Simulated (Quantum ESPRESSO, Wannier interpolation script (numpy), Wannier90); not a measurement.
# 1T ScF2 monolayer: anomalous Hall and Nernst conductivities from Wannier functions, part 2 of 3

How large a transverse current does the Berry curvature of 1T ScF2 monolayer drive, and how does it follow the filling?

Quantum ESPRESSO and Wannier90; PBE, plane waves, spinors with spin–orbit coupling; Wannier interpolation.

So far. Step 3 (Relaxation): Over 11 geometries the lattice constant goes from 3.191 to 3.225 Å and the thickness between the outer atoms from 2.34 to 2.29 Å; the total force ends at 0.19 eV/Å. Step 4 (Self-consistent run): The run ends ferromagnetic, in the typed pattern.

## 8. Subspace and localisation

Level of this step: PBE plane-wave DFT on spinors with spin-orbit coupling, PseudoDojo norm-conserving fully relativistic potentials; Wannier functions (Wannier90).

Wannier90 first disentangles the subspace, then fixes the gauge.

The input, w.win:

```
num_wann = 28
num_bands = 94
exclude_bands = 1-8
dis_win_max = 23.03
dis_froz_max = 3.3
dis_num_iter = 200
dis_conv_tol = 1e-7
dis_mix_ratio = 0.8
num_iter = 200
conv_tol = 1e-6
conv_window = 4
num_print_cycles = 50
guiding_centres = true
spinors = true
spn_formatted = true
write_u_matrices = true
begin projections
f=0.000000,0.000000,0.500000:s;d
f=0.333333,0.666667,0.573376:s;p
f=0.666667,0.333333,0.426624:s;p
end projections
begin unit_cell_cart
ang
 3.22534843 0.00000000 0.00000000
 -1.61267422 2.79323368 0.00000000
 0.00000000 0.00000000 15.62000000
end unit_cell_cart
begin atoms_frac
Sc 0.00000000 0.00000000 0.50000000
F 0.33333333 0.66666667 0.57337605
F 0.66666667 0.33333333 0.42662395
end atoms_frac
mp_grid = 5 5 1
begin kpoints
 0.0000000000 0.0000000000 0.0000000000
 0.0000000000 0.2000000000 0.0000000000
 0.0000000000 0.4000000000 0.0000000000
 ... (the rest of the uniform mesh)
end kpoints
```

The run is started by

```sh
> OMP_NUM_THREADS=1 mpirun -n 4 wannier90.x w > wannier90.out
```

The log of the run:

```text
[excerpt: banners, tables of k-points and intermediate centres left out]
                                    SYSTEM
                                    ------
                              Lattice Vectors (Ang)
                    a_1     3.225348   0.000000   0.000000
                    a_2    -1.612674   2.793234   0.000000
                    a_3     0.000000   0.000000  15.620000
                   Unit Cell Volume:     140.72295  (Ang^3)
                        Reciprocal-Space Vectors (Ang^-1)
                    b_1     1.948064   1.124715  -0.000000
                    b_2     0.000000   2.249431   0.000000
                    b_3     0.000000  -0.000000   0.402253
 *----------------------------------------------------------------------------*
 |   Site       Fractional Coordinate          Cartesian Coordinate (Ang)     |
 +----------------------------------------------------------------------------+
 | sc   1   0.00000   0.00000   0.50000   |    0.00000   0.00000   7.81000    |
 | f    1   0.33333   0.66667   0.57338   |   -0.00000   1.86216   8.95613    |
 | f    2   0.66667   0.33333   0.42662   |    1.61267   0.93108   6.66387    |
 *----------------------------------------------------------------------------*
                                ------------
                                K-POINT GRID
                                ------------
             Grid size =  5 x  5 x  1      Total points =   25
 *---------------------------------- MAIN ------------------------------------*
 |  Number of Wannier Functions               :                28             |
 |  Number of Objective Wannier Functions     :                28             |
[... cut ...]
[... further iterations ...]
    100    -0.173E-03     0.4140906016       32.7206856355       4.29  <-- CONV
    150    -0.801E-03     0.3091081282       32.6459425883       4.69  <-- CONV
    200    -0.279E-02     0.5116704680       32.5556657320       5.09  <-- CONV
 Final State
  WF centre and spread    1  (  0.000019, -0.000006,  7.809955 )     3.55151675
  WF centre and spread    2  (  0.000021, -0.000044,  7.809919 )     3.72095479
  WF centre and spread    3  (  0.000001, -0.000001,  7.809996 )     1.06878714
  WF centre and spread    4  (  0.000000,  0.000000, -7.809996 )     1.06016571
  WF centre and spread    5  (  0.001846,  0.006902, -7.809982 )     2.88970472
  WF centre and spread    6  ( -0.004707, -0.001550, -7.809949 )     3.27098073
  WF centre and spread    7  ( -0.000304,  0.000687, -7.809982 )     1.36343796
  WF centre and spread    8  ( -0.000222,  0.000109, -7.809972 )     1.47913047
  WF centre and spread    9  ( -0.000066,  0.000021, -7.809993 )     1.21719574
  WF centre and spread   10  (  0.000005,  0.000043,  7.809990 )     1.20864241
  WF centre and spread   11  (  0.000035, -0.000023, -7.810000 )     1.21052269
  WF centre and spread   12  ( -0.000059,  0.000065, -7.809997 )     1.23826020
  WF centre and spread   13  ( -0.000467,  1.872102, -6.918039 )     0.62689398
  WF centre and spread   14  (  0.000711,  1.872992, -6.970522 )     0.72627052
  WF centre and spread   15  ( -0.000031,  1.862904, -6.460800 )     0.50609508
  WF centre and spread   16  (  0.000059,  1.863511, -6.443173 )     0.49449725
  WF centre and spread   17  (  0.000531,  1.865042, -6.685432 )     0.57481021
  WF centre and spread   18  ( -0.000839,  1.867002, -6.683487 )     0.56511447
  WF centre and spread   19  (  0.000013,  1.848657, -6.685778 )     0.57820861
  WF centre and spread   20  ( -0.000022,  1.845468, -6.683786 )     0.56627065
  WF centre and spread   21  (  1.612388,  0.925011,  6.918107 )     0.62693907
  WF centre and spread   22  (  1.613591,  0.917957,  6.970446 )     0.72623234
  WF centre and spread   23  (  1.612657,  0.930576,  6.460763 )     0.50608805
  WF centre and spread   24  (  1.612751,  0.929554,  6.443205 )     0.49450048
  WF centre and spread   25  (  1.613008,  0.928169,  6.685432 )     0.57472709
  WF centre and spread   26  (  1.611594,  0.926328,  6.683492 )     0.56547881
  WF centre and spread   27  (  1.612660,  0.940255,  6.685754 )     0.57833361
  WF centre and spread   28  (  1.612652,  0.950506,  6.683814 )     0.56590614
  Sum of centres and spreads ( 12.897824, 22.352238,-31.240015 )    32.55566571
         Spreads (Ang^2)       Omega I      =    26.030680792
        ================       Omega D      =     0.290737355
                               Omega OD     =     6.234247585
    Final Spread (Ang^2)       Omega Total  =    32.555665732
 Writing checkpoint file w.chk... done
 *---------------------------------------------------------------------------*
 |                               PLOTTING                                    |
 *---------------------------------------------------------------------------*
 *===========================================================================*
 *===========================================================================*
 All done: wannier90 exiting
```

Read from the output:

* gauge-invariant spread: 26.03 Å²
* diagonal spread: 0.2907 Å²
* off-diagonal spread: 6.234 Å²
* total spread: 32.56 Å²

## 9. Check of the interpolation

Before any sum the model is held against the path.

The input, w.win:

```
(the same file with)
geninterp = true
```

The run is started by

```sh
> OMP_NUM_THREADS=1 postw90.x w > geninterp.out
```

The log of the run:

```text
[excerpt: banners, tables of k-points and intermediate centres left out]
                                    SYSTEM
                                    ------
                              Lattice Vectors (Ang)
                    a_1     3.225348   0.000000   0.000000
                    a_2    -1.612674   2.793234   0.000000
                    a_3     0.000000   0.000000  15.620000
                   Unit Cell Volume:     140.72295  (Ang^3)
                        Reciprocal-Space Vectors (Ang^-1)
                    b_1     1.948064   1.124715  -0.000000
                    b_2     0.000000   2.249431   0.000000
                    b_3     0.000000  -0.000000   0.402253
 *----------------------------------------------------------------------------*
 |   Site       Fractional Coordinate          Cartesian Coordinate (Ang)     |
 +----------------------------------------------------------------------------+
 | sc   1   0.00000   0.00000   0.50000   |    0.00000   0.00000   7.81000    |
 | f    1   0.33333   0.66667   0.57338   |   -0.00000   1.86216   8.95613    |
 | f    2   0.66667   0.33333   0.42662   |    1.61267   0.93108   6.66387    |
 *----------------------------------------------------------------------------*
 *-------------------------------- POSTW90 -----------------------------------*
 |  Number of Wannier Functions               :                28             |
 |  Number of electrons per state             :                 1             |
 |  Scissor shift applied to conduction bands :             0.000             |
 |  Number of valence bands                   :       not defined             |
 |  Fermi energy (eV)                         :             0.000             |
 |  Output verbosity (1=low, 5=high)          :                 1             |
[... cut ...]
 *----------------------------------------------------------------------------*
 *----------------------------------------------------------------------------*
 *------------------------Generic Band Interpolation--------------------------*
 |  Compute Properties at given k-points      :                 T             |
 |  Calculate band gradients                  :                 F             |
 |  Write data into a single file             :                 T             |
 *----------------------------------------------------------------------------*
 *---------------------------------- K-MESH ----------------------------------*
 +----------------------------------------------------------------------------+
 |                    Distance to Nearest-Neighbour Shells                    |
 |                    ------------------------------------                    |
 |          Shell             Distance (Ang^-1)          Multiplicity         |
 |          -----             -----------------          ------------         |
 +----------------------------------------------------------------------------+
 | The b-vectors are chosen automatically                                     |
 | The following shells are used:                       1,  2                 |
 +----------------------------------------------------------------------------+
 |                        Shell   # Nearest-Neighbours                        |
 |                        -----   --------------------                        |
 |                          1               2                                 |
 |                          2               6                                 |
 +----------------------------------------------------------------------------+
 | Completeness relation is fully satisfied [Eq. (B1), PRB 56, 12847 (1997)]  |
 +----------------------------------------------------------------------------+
 |                  b_k Vectors (Ang^-1) and Weights (Ang^2)                  |
 |                  ----------------------------------------                  |
 |            No.         b_k(x)      b_k(y)      b_k(z)        w_b           |
 |            ---        --------------------------------     --------        |
 +----------------------------------------------------------------------------+
 |                           b_k Directions (Ang^-1)                          |
 |                           -----------------------                          |
 |            No.           x           y           z                         |
 |            ---        --------------------------------                     |
 +----------------------------------------------------------------------------+
 Reading restart information from file w.chk :
 written on   at 00:05:18 ... done
 *---------------------------------------------------------------------------*
 |                      Generic Band Interpolation routines                  |
 *---------------------------------------------------------------------------*
 |                                All done.                                  |
 *---------------------------------------------------------------------------*
 *===========================================================================*
 *===========================================================================*
 All done: postw90 exiting
```

Wannier model against the run's bands. Electronic bands along the path, in eV, zero at the Fermi level; # counts the bands kept:

```
  point     #1    #2    #3    #4    #5
      Γ   0.10  0.11  0.12  0.47  0.54
halfway  -0.51  0.49  0.66  0.71  1.27
      M  -0.91  0.01  1.06  1.33  1.68
halfway  -0.56  0.38  0.91  0.95  1.56
      K   0.20  0.21  0.74  1.24  1.25
halfway  -0.38  0.23  0.70  0.91  1.06
      Γ   0.10  0.11  0.12  0.47  0.54
```

The same for DFT:

```
point     #1    #2    #3    #4    #5
    Γ   0.10  0.11  0.12  0.47  0.54
    M  -0.92  0.01  1.08  1.37  1.70
    K   0.20  0.22  0.73  1.23  1.26
    Γ   0.10  0.11  0.12  0.47  0.54
```

This step gave:

- miss along the path near the Fermi energy, r.m.s.: 0.0234 eV
- miss along the path near the Fermi energy, largest: 0.1583 eV

(Part 2 of 3 ends here.)

[Logs and program files are shortened in this print: banners, set-up blocks, solver, clock and traceback lines can be left out without a mark of their own.]

[Logs are printed without paths, hosts, clocks, repeated set-up lines and the standing remarks that a program may print on its own settings, such as how far it seeks lower states.]

[Hosts, paths, dates, database ids (printed as entryN), source tags and the programs' standing remarks are cut or masked in the printed files.]

[Where a cell is said to come from a database of computed structures, the database is the Materials Project.]

[Lattice constants of own cells that a recipe calls measured were typed without a cited source.]

[This study's Quantum ESPRESSO runs used version 7.5.]
